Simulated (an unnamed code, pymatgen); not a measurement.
# Powder indexing, worked

Radiation: neutrons of λ = 1.909 Å (absorption by Ir left out). One phase. Its formula is ZnPIrO.

Calculated pattern (pymatgen): kinematic powder neutron diffraction, constant wavelength, bound coherent scattering lengths of natural elements, Lorentz factor 1/(sin² θ cos θ), nuclear scattering alone, isotropic B of 0.65 Å² (Ir), 1.12 Å² (Zn), 1.49 Å² (P) and 1.75 Å² (O). In this Laue class inequivalent planes fall at the same angle; a line is named by one strong member, which may differ between radiations. Listed are lines of intensity 2 or more between 5° and 85°.

2θ in degrees (relative intensity): 13.032 (18), 26.236 (5.7), 33.708 (6.8), 34.584 (6.9), 37.912 (41), 39.806 (6.4), 40.253 (9.1), 46.011 (5.2), 49.338 (3.8), 56.730 (82), 59.720 (100), 61.415 (5.3), 66.347 (6.3), 69.443 (15), 72.952 (13), 74.105 (17), 74.191 (14), 74.489 (3.7), 78.537 (2.1), 84.712 (2.8)

Find the lattice, the cell and the symmetry.

The lines index on hexagonal axes, where 1/d² = 4(h² + hk + k²)/(3a²) + l²/c². Least squares over the listed lines gives 4/(3a²) = 0.090696 and 1/c² = 0.001570 Å⁻².

| 2θ (°) | 1/d² obs | hkl | 1/d² calc |
| --- | --- | --- | --- |
| 13.032 | 0.01413 | 003 | 0.01413 |
| 26.236 | 0.05654 | 006 | 0.05654 |
| 33.708 | 0.09227 | 101 | 0.09227 |
| 34.584 | 0.09698 | 012 | 0.09698 |
| 37.912 | 0.11582 | 104 | 0.11582 |
| 39.806 | 0.12720 | 009 | 0.12721 |
| 40.253 | 0.12996 | 015 | 0.12996 |
| 46.011 | 0.16765 | 107 | 0.16765 |
| 49.338 | 0.19121 | 018 | 0.19120 |
| 56.730 | 0.24774 | 1 0 10 | 0.24774 |
| 59.720 | 0.27208 | 110 | 0.27209 |
| 61.415 | 0.28622 | 113 | 0.28622 |
| 66.347 | 0.32863 | 116 | 0.32862 |
| 69.443 | 0.35610 | 1 0 13 | 0.35610 |
| 72.952 | 0.38791 | 024 | 0.38791 |
| 74.105 | 0.39850 | 0 1 14 | 0.39850 |
| 74.191 | 0.39929 | 119 | 0.39929 |
| 74.489 | 0.40204 | 205 | 0.40204 |
| 78.537 | 0.43974 | 027 | 0.43973 |
| 84.712 | 0.49823 | 1 1 12 | 0.49823 |

Cell: a = 3.8342 Å, c = 25.2342 Å; volume 321.3 Å³.

All indices obey -h+k+l=3n, so the lattice is rhombohedrally centred (R). The space group sets no further condition on zones or rows. Absences alone leave R3, R-3, R32, R3m and R-3m; intensities must choose among them.

In the model, 6 formula units of ZnPIrO fill the cell, 13.4 Å³ a site, density 9.45 g/cm³.

The structure behind the pattern is ZnPIrO in R-3m (no. 166):

| site | atom | x | y | z |
| --- | --- | --- | --- | --- |
| 6c | Ir | 2/3 | 1/3 | 0.7246 |
| 6c | Zn | 0 | 0 | 0.8050 |
| 6c | P | 0 | 0 | 0.9107 |
| 6c | O | 1/3 | 2/3 | 0.9744 |

A made-up structure: cell and coordinates come from a PBE relaxation of a made-up starting structure.

Wall times of the underlying runs (ZnPIrO), all on 4 threads of Intel Xeon 6975P-C (Granite Rapids), shared host:

| program | run | level | atoms | k-mesh | cutoff | wall time |
| --- | --- | --- | --- | --- | --- | --- |
| pymatgen | neutron powder pattern | – | – | – | – | 2.4 s |
| unnamed code | cell relaxation | PBE | 8 | 8×8×8 | 420 eV | 58 s |

[A formula made up here can match a known compound.]
